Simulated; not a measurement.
# ScCl3 monolayer in a perpendicular field, part 2 of 2

Aim: how the ScCl3 monolayer screens a field along its normal, and what the field does to its bands. A positive field points along +c.

Plane-wave DFT, PBE-D3(BJ), built-in PAW (set soft_1); PAW set soft_1.

So far, gap on the k-mesh (eV): step 2 (relaxing the slab) 3.87.

### Step 3. Single point, field 0

A sawtooth potential applies the field, turning back in the middle of the vacuum. With the dipole correction the typed value is the field outside the slab. The induced dipole is small, so the SCF threshold is tight.

The cell differs from the one that the last finished run ended in (c 37.156 → 20.846 Å).

The input, input.yaml:

```yaml
crystal:
  lattice:
    - [6.3708339344, 0.0, 0.0]
    - [-3.1854169672, 5.5173040305, 0.0]
    - [0.0, 0.0, 20.8464661858]
  atoms:
    - { symbol: Cl, position: [0.641179187, 0.0, 0.4317278487] }
    - { symbol: Cl, position: [0.0, 0.641179187, 0.4317278487] }
    - { symbol: Cl, position: [0.358820813, 0.358820813, 0.4317278487] }
    - { symbol: Sc, position: [0.3333333333, 0.6666666667, 0.5] }
    - { symbol: Sc, position: [0.6666666667, 0.3333333333, 0.5] }
    - { symbol: Cl, position: [0.358820813, 0.0, 0.5682721513] }
    - { symbol: Cl, position: [0.0, 0.358820813, 0.5682721513] }
    - { symbol: Cl, position: [0.641179187, 0.641179187, 0.5682721513] }
kpoints:
  mp_grid: { grid: [12, 12, 1] }
  band_path:
    path: [[0, 0, 0], [0.5, 0, 0], [0.33333333, 0.33333333, 0], [0, 0, 0]]
    npoints: 16
hamiltonian:
  xc: pbe
  dispersion: d3bj
  pseudopotentials: { kind: paw, paw: { folder: soft_1 } }
scf:
  occupations: { method: fermi_dirac, width: 0.02585 }
  convergence: { dr2_threshold: 1.0e-10 }
efield:
  axis: 3
  dipole_correction: true
  ramp_position: 0.97
  ramp_width: 0.06
  amplitude: 0
output:
  dos: { projected: true, e_range: [-6, 5] }
  write_potential: true
  write_density: true
  volumetric_format: npy
  elf: true
```

Launch:

```bash
$ dft run input.yaml --threads 2 --pin off --max-ram 3072MiB --backend cpu --events-out ev --progress --plain --runs-dir out
```

Numbers of over 12 decimals in the logs are rounded to 6 here.

Log:

```text
[...]
Crystal: 8 atoms, lattice volume = 732.750 Å³
Basis set: ecut = 420 eV, 14385 PW (Γ)
Bands: 40, of which v1, the nominal top of the filled ones, is band 32 counted from 1 (31 counted from 0)
Symmetry: 6 space group operations
k-points: 19 of 144 (time reversal used)
[...]
SCF iter   1: F=—  HF=-10768.186288 eV  |F-HF|=—  |Δ(HF+E_count)|=         —  Δρ=2.03e-2  dr2=4.54e0  ethr=3.10e-3  p=0.000 e·Å  D=2.36e-14 V/Å  ΔV_dip=-0.00 eV  dr2_dipole=6.84e-10  V_vac-E_F(+/−)=6.82/6.82 eV  ⟨swp⟩=8.7  Hψ=3967  notcnv=0
efield: sawtooth ramp at fractional position 0.9700 (set: `efield.ramp_position`, or a place that a band, a saddle search or an elastic batch's reference lends), width 0.0600; the density the first Hamiltonian is built on has a dipole p = 0.000 e·Å; the dipole correction subtracts the counter field D = 2.36e-14 V/Å, which shifts the + side's vacuum level by -0.00 eV against the − side's; the planar-averaged density in the ramp window peaks in size at 3.6e-7 e/Å³
[...]
SCF iter   2: F=—  HF=-10766.954704 eV  |F-HF|=—  |Δ(HF+E_count)|=    1.23e0  Δρ=7.95e-3  dr2=5.50e-1  ethr=3.10e-3  p=-0.000 e·Å  D=-4.53e-6 V/Å  ΔV_dip=0.00 eV  dr2_dipole=1.90e-9  V_vac-E_F(+/−)=6.72/6.72 eV  ⟨swp⟩=4.0  Hψ=1813  notcnv=0  defer=38
[...]
SCF iter  11: F=-10766.908572 eV  HF=-10766.908572 eV  |F-HF|=2.36e-11  |Δ(HF+E_count)|=  2.02e-10  Δρ=5.71e-8  dr2=2.98e-11  ethr=1.00e-12  p=-0.000 e·Å  D=-6.37e-8 V/Å  ΔV_dip=0.00 eV  dr2_dipole=1.07e-13  V_vac-E_F(+/−)=6.23/6.23 eV  ⟨swp⟩=11.9  Hψ=2384  notcnv=0
SCF 1 converged in 11 iterations: F = -10766.908572 eV  dr2 = 2.98e-11
[...]
NSCF: frozen V_eff on 49 k-points
efield: sawtooth ramp at fractional position 0.9700 (kept from the solve that this one continues, or follows in the run), width 0.0600; the density the first Hamiltonian is built on has a dipole p = -0.000 e·Å; the dipole correction subtracts the counter field D = -6.37e-8 V/Å, which shifts the + side's vacuum level by +0.00 eV against the − side's; the planar-averaged density in the ramp window peaks in size at 3.4e-7 e/Å³
[...]
SCF converged after 11 iterations
Free energy (F): -10766.908572 eV
[...]
Internal energy: -10766.908572 eV  (E = F + TS)
E sigma→0 (E₀):  -10766.908572 eV
Fermi energy:    -3.456826 eV
Dipole field:    D = 0.000000 V/Å  (p = 0.000001 e·Å, saw-weighted, corrected)
Work function:   Φ+ = 6.2311 eV   Φ− = 6.2311 eV
Levels:          The Fermi level and band energies are counted from a zero that moves with the ramp; work functions are not
[...]
--- Band table (eV; the first three rows and the last of 19) ---
  k-point 0: bands = [... 28 lower, -5.5512, -5.5512, -5.3852, -5.3852, -1.1896, -1.1896, -1.1663, -1.1151, ... 4 higher]
  k-point 1: bands = [... 28 lower, -5.5629, -5.5429, -5.4480, -5.3989, -1.2371, -1.1901, -1.1859, -1.0574, ... 4 higher]
  k-point 2: bands = [... 28 lower, -5.6401, -5.5719, -5.5249, -5.4284, -1.3009, -1.2519, -1.1755, -0.9689, ... 4 higher]
  k-point 18: bands = [... 28 lower, -5.7912, -5.6853, -5.5319, -5.5319, -1.5014, -1.5014, -1.2214, -0.9973, ... 4 higher]
```

Wall time 26 s (2 threads of Intel Xeon 6975P-C (Granite Rapids), shared host); peak memory 1.3 GiB; 52 s of CPU time.

Numbers from this step:

```yaml
dipole_along_the_normal: 6.74e-7 e·Å
gap_along_the_path: 3.867 eV
smallest_direct_gap_along_the_path: 3.867 eV
ionisation_energy_upper_face: 8.156 eV
electron_affinity_upper_face: 4.289 eV
gap_the_smaller_of_path_and_mesh: 3.867 eV
```

Running mean over a fixed 2.8 Å (it still follows the layers) of the planar mean; the ramp of the sawtooth is left out. The electron's electrostatic potential energy less the Fermi level by z:

z (Å), electron's electrostatic potential energy less the Fermi level (eV) and a bar from the least value:
```
      3.0       6.23 ##############################
      3.5       6.23 ##############################
      4.0       6.23 ##############################
      4.5       6.23 ##############################
      5.0       6.23 ##############################
      5.5       6.23 ##############################
      6.0       6.21 ##############################
      6.5       6.14 ##############################
      7.0       5.71 ############################
      7.5       4.27 ########################
      8.0       2.38 ##################
      8.5       0.76 #############
      9.0      -0.96 ########
      9.5      -2.59 ##
     10.0      -3.27 
     10.5      -3.37 
     11.0      -3.17 #
     11.5      -2.16 ####
     12.0      -0.39 #########
     12.5       1.22 ##############
     13.0       2.95 ####################
     13.5       4.81 ##########################
     14.0       5.93 #############################
     14.5       6.18 ##############################
     15.0       6.22 ##############################
     15.5       6.23 ##############################
     16.0       6.23 ##############################
     16.5       6.23 ##############################
     17.0       6.23 ##############################
     17.5       6.23 ##############################
```

The density of states has structure finer than the step of the table below, so its rows give means over 0.25 eV, whole bins alone (the curve runs from -6 to 3.51 eV). Peaks (eV: height): -4.590: 42.4, -3.960: 54.3, -3.630: 61.9, -2.200: 32.1, -2.060: 69.9, 2.440: 30.6, 2.710: 36.4.

The density of states by energy, zero at the Fermi level of the run, which the smearing sets inside the gap; means over each step:

| energy (eV) | density of states (states/eV a cell) |
| --- | --- |
| -5.00 | 0 |
| -4.75 | 0.112 |
| -4.50 | 8.42 |
| -4.25 | 8.08 |
| -4.00 | 18.9 |
| -3.75 | 16.8 |
| -3.50 | 13.2 |
| -3.25 | 5.93 |
| -3.00 | 9.03 |
| -2.75 | 12.4 |
| -2.50 | 13.6 |
| -2.25 | 15.2 |
| -2.00 | 17.1 |
| -1.75 | 0 |
| -1.50 | 0 |
| -1.25 | 0 |
| -1.00 | 0 |
| -0.75 | 0 |
| -0.50 | 0 |
| -0.25 | 0 |
| 0.00 | 0 |
| 0.25 | 0 |
| 0.50 | 0 |
| 0.75 | 0 |
| 1.00 | 0 |
| 1.25 | 0 |
| 1.50 | 0 |
| 1.75 | 0 |
| 2.00 | 12.1 |
| 2.25 | 9.98 |
| 2.50 | 12.0 |
| 2.75 | 10.7 |
| 3.00 | 0 |

Projected DOS per atom over height of the atomic layer and energy from the Fermi level. Layers: Cl3 Sc2 Cl3 from below.

Ten even steps from '0' (0.0 states/eV) to '9' (6.2 states/eV), each cell a mean:
```
000
030
090
060
000
000
000
000
000
000
000
000
202
404
303
101
313
313
101
000
000
000
```
Columns: height of the atomic layer (Å) from 9 to 11.8; rows upwards: energy from the Fermi level (eV) from -5.96 to 3.49.

Electronic bands along the path, in eV, zero at the Fermi level of the run, which the smearing sets inside the gap:

| point | band 29 | band 30 | band 31 | band 32 | band 33 | band 34 | band 35 | band 36 |
| --- | --- | --- | --- | --- | --- | --- | --- | --- |
| Γ | -2.09 | -2.09 | -1.93 | -1.93 | 2.27 | 2.27 | 2.29 | 2.34 |
| halfway | -2.38 | -2.15 | -2.05 | -1.99 | 2.10 | 2.12 | 2.30 | 2.47 |
| M | -2.31 | -2.20 | -2.05 | -1.92 | 1.94 | 2.02 | 2.33 | 2.40 |
| halfway | -2.26 | -2.21 | -2.06 | -2.01 | 1.95 | 1.98 | 2.28 | 2.43 |
| K | -2.33 | -2.23 | -2.08 | -2.08 | 1.96 | 1.96 | 2.24 | 2.46 |
| halfway | -2.22 | -2.19 | -2.05 | -2.05 | 2.08 | 2.08 | 2.29 | 2.46 |
| Γ | -2.09 | -2.09 | -1.93 | -1.93 | 2.27 | 2.27 | 2.29 | 2.34 |

ELF in the ca plane at fractional y = 0.333, with atoms of Cl and Sc within 0.2 Å of it. It is the smooth field of the valence electrons, not physical close to the nuclei.

Ten even steps from '0' (0.00) to '9' (0.89), each cell a mean:
```
00000000000000000000000048975899631000000000
00000000000000000000000026999998520000000000
00000000000000000000000012689875310000000000
00000000000000000000002565235532000000000000
00000000000000000000005647401100000000000000
00000000000000000000016515500000000000000000
00000000000000000001115757400000000000000000
00000000000000001246642454100000000000000000
00000000000000013689996200000000000000000000
00000000000000135899899720000000000000000000
00000000000000136998469840000000000000000000
00000000000000136998679840000000000000000000
00000000000000025899999720011100000000000000
00000000000000013578987301466542100000000000
00000000000000000234553115899986310000000000
00000000000000000000000038999998520000000000
00000000000000000000000148965899631000000000
```
Columns run along c (16.0 Å, from fractional 0.08 to 0.85 of the cell), rows up along a (6.4 Å). Atoms in or near the plane, at fractional coordinates: Cl at (0.43, 0.36), Sc at (0.50, 0.67), Cl at (0.57, 0.00).

Valence density in the ca plane at fractional y = 0.333, with atoms of Cl and Sc within 0.2 Å of it. It is the smooth field of the valence electrons, not physical close to the nuclei.

Ten steps, logarithmic in the rise over the least value, from '0' (0.0 e/Å³) to '9' (8.2 e/Å³), each cell a mean:
```
00000000000000000000000124666653100000000000
00000000000000000000111123566542000000000000
00000000000000000001111233444421000000000000
00000000000000000001113665332210000000000000
00000000000000000000126898521000000000000000
00000000000000000000126999621000000000000000
00000000000000000001125898521000000000000000
00000000000000000012333564211100000000000000
00000000000000000134554321111100000000000000
00000000000000001246665321111000000000000000
00000000000000001356565421000000000000000000
00000000000000001356665310000000000000000000
00000000000000000245664310000000000000000000
00000000000000000123443111122210000000000000
00000000000000000011211112344421000000000000
00000000000000000000000013566642000000000000
00000000000000000000000124665653100000000000
```
Columns run along c (16.0 Å, from fractional 0.08 to 0.85 of the cell), rows up along a (6.4 Å). Atoms in or near the plane, at fractional coordinates: Cl at (0.43, 0.36), Sc at (0.50, 0.67), Cl at (0.57, 0.00).

Electrostatic potential energy in the ca plane at fractional y = 0.333, with atoms of Cl and Sc within 0.2 Å of it. With pseudopotentials it is smooth inside the atoms' cores, unlike the true potential.

Ten even steps from '0' (-41 eV) to '9' (3 eV), each cell a mean:
```
99999999999999999999999998200059999999999999
99999999999999999999999888621379999999999999
99999999999999999999988767777899999999999999
99999999999999999999986323688999999999999999
99999999999999999999873000378999999999999999
99999999999999999999862000278999999999999999
99999999999999999999873000478999999999999999
99999999999999999999886424689999999999999999
99999999999999999997667777899999999999999999
99999999999999999961015888999999999999999999
99999999999999999840003899999999999999999999
99999999999999999940003899999999999999999999
99999999999999999973137999999999999999999999
99999999999999999998789999999999999999999999
99999999999999999999999999876799999999999999
99999999999999999999999998511279999999999999
99999999999999999999999998200049999999999999
```
Columns run along c (16.0 Å, from fractional 0.08 to 0.85 of the cell; values clipped at the 3rd and 97th percentile), rows up along a (6.4 Å). Atoms in or near the plane, at fractional coordinates: Cl at (0.43, 0.36), Sc at (0.50, 0.67), Cl at (0.57, 0.00).

The gap is 3.87 eV, with the valence edge 8.16 eV and the conduction edge 4.29 eV under the upper vacuum level.

### Step 4. Atoms held, field 0.1 V/Å

input.yaml, as its differences from that of step 3:

```diff
@@ -29,7 +29,6 @@
   dipole_correction: true
-  ramp_position: 0.97
-  ramp_width: 0.06
-  amplitude: 0
+  ramp_position: 0.928
+  ramp_width: 0.1439
+  amplitude: 0.1
 output:
-  dos: { projected: true, e_range: [-6, 5] }
   write_potential: true
@@ -37,2 +36 @@
   volumetric_format: npy
-  elf: true
```

Log:

```text
[...]
Crystal: 8 atoms, lattice volume = 732.750 Å³
Basis set: ecut = 420 eV, 14385 PW (Γ)
Bands: 40, of which v1, the nominal top of the filled ones, is band 32 counted from 1 (31 counted from 0)
Symmetry: 6 space group operations
k-points: 19 of 144 (time reversal used)
[...]
k-point 0: bands = [... 28 lower, -5.5524, -5.5524, -5.3838, -5.3838, -1.1897, -1.1897, -1.1665, -1.1152, ... 4 higher]
  k-point 1: bands = [... 28 lower, -5.5641, -5.5450, -5.4456, -5.3974, -1.2372, -1.1903, -1.1859, -1.0575, ... 4 higher]
  k-point 2: bands = [... 28 lower, -5.6412, -5.5741, -5.5224, -5.4268, -1.3010, -1.2520, -1.1756, -0.9690, ... 4 higher]
  k-point 18: bands = [... 28 lower, -5.7925, -5.6849, -5.5302, -5.5302, -1.5015, -1.5015, -1.2215, -0.9974, ... 4 higher]
[key lines of the parts left out:]
SCF converged after 11 iterations
Free energy (F): -10766.912443 eV
Fermi energy:    -3.456261 eV
Dipole field:    D = 0.019117 V/Å  (p = 0.077415 e·Å, saw-weighted, corrected)
```

The job ended after 26 s (2 threads; peak memory 1.1 GiB; 51 s of CPU time).

The dipole is 0.0774 e·Å, and the gap 3.866 eV.

### Step 5. Single point, field -0.1 V/Å

input.yaml, as its differences from that of step 4:

```diff
@@ -31,3 +31,3 @@
   ramp_width: 0.1439
-  amplitude: 0.1
+  amplitude: -0.1
 output:
```

Log:

```text
[...]
Crystal: 8 atoms, lattice volume = 732.750 Å³
Basis set: ecut = 420 eV, 14385 PW (Γ)
Bands: 40, of which v1, the nominal top of the filled ones, is band 32 counted from 1 (31 counted from 0)
Symmetry: 6 space group operations
k-points: 19 of 144 (time reversal used)
[...]
k-point 0: bands = [... 28 lower, -5.5525, -5.5525, -5.3839, -5.3839, -1.1899, -1.1899, -1.1666, -1.1154, ... 4 higher]
  k-point 1: bands = [... 28 lower, -5.5643, -5.5451, -5.4458, -5.3976, -1.2374, -1.1905, -1.1861, -1.0577, ... 4 higher]
  k-point 2: bands = [... 28 lower, -5.6414, -5.5743, -5.5225, -5.4270, -1.3012, -1.2522, -1.1758, -0.9692, ... 4 higher]
  k-point 18: bands = [... 28 lower, -5.7926, -5.6851, -5.5303, -5.5303, -1.5017, -1.5017, -1.2217, -0.9976, ... 4 higher]
[key lines of the parts left out:]
SCF converged after 11 iterations
Free energy (F): -10766.912443 eV
Fermi energy:    -3.456429 eV
Dipole field:    D = -0.019117 V/Å  (p = -0.077415 e·Å, saw-weighted, corrected)
```

Wall time 26 s (2 threads); peak memory 1.1 GiB; 51 s of CPU time.

The dipole is -0.0774 e·Å, and the gap 3.866 eV.

### Step 6. Response, atoms held

This step: plane-wave DFT, PBE-D3(BJ), built-in PAW (set soft_1); response to a field along the normal, atoms held; PAW set soft_1.

The dipoles give the slope, and the difference of two potentials shows where the field is screened.

This step gave:

| Quantity | Value |
| --- | --- |
| equivalent conductor thickness p/(ε₀AE) | 3.985 Å |
| distance between the outer atoms | 2.846 Å |

Dipole of the cell against applied field:

| applied field (V/Å) | dipole of the cell (e·Å) |
| --- | --- |
| -0.1000 | -0.0774 |
| 0.0000 | 6.7e-7 |
| 0.1000 | 0.0774 |

Local field over the applied field, running mean. From the potentials at -0.1 and 0.1 V/Å; running mean over 2.5 Å. Local field over applied field against z:

| z (Å) | local field over applied field |
| --- | --- |
| 4.05 | 1.000 |
| 4.49 | 1.000 |
| 4.92 | 0.999 |
| 5.36 | 0.997 |
| 5.79 | 0.992 |
| 6.22 | 0.977 |
| 6.66 | 0.939 |
| 7.09 | 0.859 |
| 7.53 | 0.737 |
| 7.96 | 0.594 |
| 8.40 | 0.451 |
| 8.83 | 0.333 |
| 9.27 | 0.253 |
| 9.70 | 0.214 |
| 10.13 | 0.200 |
| 10.71 | 0.200 |
| 11.15 | 0.214 |
| 11.58 | 0.253 |
| 12.02 | 0.333 |
| 12.45 | 0.451 |
| 12.88 | 0.594 |
| 13.32 | 0.737 |
| 13.75 | 0.859 |
| 14.19 | 0.939 |
| 14.62 | 0.977 |
| 15.06 | 0.992 |
| 15.49 | 0.997 |
| 15.92 | 0.999 |
| 16.36 | 1.000 |
| 16.79 | 1.000 |

Electrons, planar mean, per unit field. Induced electron density against z:

z (Å), induced electron density (e/Å³ per V/Å) and a bar from the least value:
```
     4.05    0.00000 ###############
     4.34    0.00000 ###############
     4.78    0.00000 ###############
     5.07    0.00000 ###############
     5.50    0.00001 ###############
     5.79    0.00003 ###############
     6.08    0.00006 ###############
     6.51    0.00019 ################
     6.80    0.00038 #################
     7.09    0.00074 ##################
     7.53    0.00178 ######################
     7.82    0.00282 ###########################
     8.25    0.00365 ##############################
     8.54    0.00260 ##########################
     8.83    0.00134 #####################
     9.27    0.00030 ################
     9.55   -0.00078 ############
     9.84   -0.00143 #########
    10.28   -0.00029 ##############
    10.57    0.00029 ################
    11.00    0.00143 #####################
    11.29    0.00078 ##################
    11.58   -0.00030 ##############
    12.02   -0.00134 #########
    12.31   -0.00260 ####
    12.59   -0.00365 
    13.03   -0.00282 ###
    13.32   -0.00178 ########
    13.75   -0.00074 ############
    14.04   -0.00038 #############
    14.33   -0.00019 ##############
    14.77   -0.00006 ###############
    15.06   -0.00003 ###############
    15.35   -0.00001 ###############
    15.78    0.00000 ###############
    16.07    0.00000 ###############
    16.50    0.00000 ###############
    16.79    0.00000 ###############
```

The smaller of the gaps on the path and on the k-mesh, counted as 0 under 0.03 eV; in a wide-gap layer a fall can come from a state in the tilted vacuum. The gap stays at 3.87 eV for applied field from -0.1 to 0.1 V/Å.

By hand: between -0.1 and 0.1 V/Å the dipole changes by 0.1548 e·Å, a slope of 0.7741 e·Å²/V. A perfect conductor of thickness t has p = ε₀AEt, so t = 180.95 × 0.7741 / 35.150 = 3.99 Å (e/ε₀ = 180.95 V·Å, A in Å²).

The induced dipole is that of a conductor 3.99 Å thick.

### Step 7. Outcome

```json
{
 "gap without field": "3.87 eV",
 "ionisation energy, upper face": "8.16 eV",
 "electron affinity, upper face": "4.29 eV",
 "equivalent conductor thickness, atoms held": "3.99 Å"
}
```

In words: The induced dipole equals that of a perfect conductor 3.99 Å thick, while the outer atoms lie 2.85 Å apart; an out-of-plane ε follows only once a thickness t is chosen, by 1 − 1/ε = 3.99 Å / t. The gap stays within 0.01 eV of 3.87 eV over the fields run, up to 0.1 V/Å in size. Semilocal functionals give gaps that are too small, and excitons are not included.

[Logs are printed without paths, hosts, clocks, repeated set-up lines and the standing remarks that a program may print on its own settings, such as how far it seeks lower states.]

[Hosts, paths, dates, database ids (printed as entryN), source tags and the programs' standing remarks are cut or masked in the printed files.]

[Maps of the electrostatic potential energy from the program leave out the sawtooth potential of an applied field or a dipole correction, so their vacuum need not be flat; planar profiles and work functions include it.]
